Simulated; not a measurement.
# Ag/AlN/Ag: predicting the conductance of a thicker barrier

**Method.** Plane waves with PAW datasets, PBE. Interfaces are relaxed in a short slab (with D3(BJ) where the barrier is layered), set between ideal electrode layers that go on as semi-infinite leads, and the zero-bias conductance G at 300 K comes from T(E) on a typed mesh. The error is the largest of the program's estimates from energy step, mesh, the leads' potential steps and neutrality; its separate bound for narrow resonances between the energies solved isn't counted and can be far larger. The lower electrode is Ag (fcc 001), the upper Ag (fcc 001) and the barrier AlN (rock salt 001), on a net of side 2.878 Å; d is the distance between the electrodes' last planes.

What is known so far:

| planes in the barrier | d (Å) | G (S/m²) | error (%) | lead step (meV) |
| --- | --- | --- | --- | --- |
| 2 | 7.29 | 5.88e13 | 8 | 21 |
| 3 | 9.33 | 1.17e13 | 21 | 21 |
| 4 | 11.36 | 1.89e12 | 15 | 21 |
| 5 | 13.40 | 3.15e11 | 14 | 21 |

**Question.** A further run has 6 planes, d = 15.43 Å. Fit G ∝ exp(−βd) to the rows shown and predict its conductance.

Working: Take y = ln G: 31.71, 30.09, 28.27 and 26.48. The means are d = 10.35 Å and y = 29.14; Σ(Δd Δy) = −17.83 and Σ(Δd)² = 20.73, so the slope is −0.860 Å⁻¹ (β = 0.860 Å⁻¹). At d = 15.43 Å, y = 29.14 − 0.860 × 5.08 = 24.76, or G = 5.68e10 S/m².

Check: The run gave 6.34e10 S/m², with an error estimate of 25 % and a lead step of 21 meV. The prediction is 0.895 times that, too low by 10 %. That lies within the runs' own error estimates, carried through the fit.

Caveats: The interfaces are ideal, one cell wide, strained to a common net and relaxed from one registry with their symmetry kept. PBE's gaps are too small, so true decay constants are likely larger where the Fermi level lies deep in a gap. No spin-orbit coupling, phonons, disorder or image charges enter. The rows shown are chosen by tests on error estimates (under 100 to 120 %), lead steps (under 150 meV, though the program warns over 25), intact interfaces and, for fits, a steady trend in the rows shown; the data set holds 414 series of this kind, and not all pass.

Measured cost of this study's runs, whether or not they are used above (PBE, cutoff 420 eV), all on 4 threads of Arm Neoverse V2, shared host:

| run | formula | atoms | k-mesh | wall time |
| --- | --- | --- | --- | --- |
| cell relaxation | Ag | 2 | 12×12×7 | 3.3 s |
| relaxation of atoms | AlAg2N | 16 | 8×8×1 | 48 s |
| SCF and transmission | AlAg8N | 20 | 10×10×1 | 81 s |
| SCF and transmission | Al3Ag16N3 | 22 | 10×10×1 | 85 s |
| SCF and transmission | AlAg4N | 24 | 10×10×1 | 92 s |
| SCF and transmission | Al5Ag16N5 | 26 | 10×10×1 | 1.7 min |
| SCF and transmission | Al3Ag8N3 | 28 | 10×10×1 | 1.8 min |
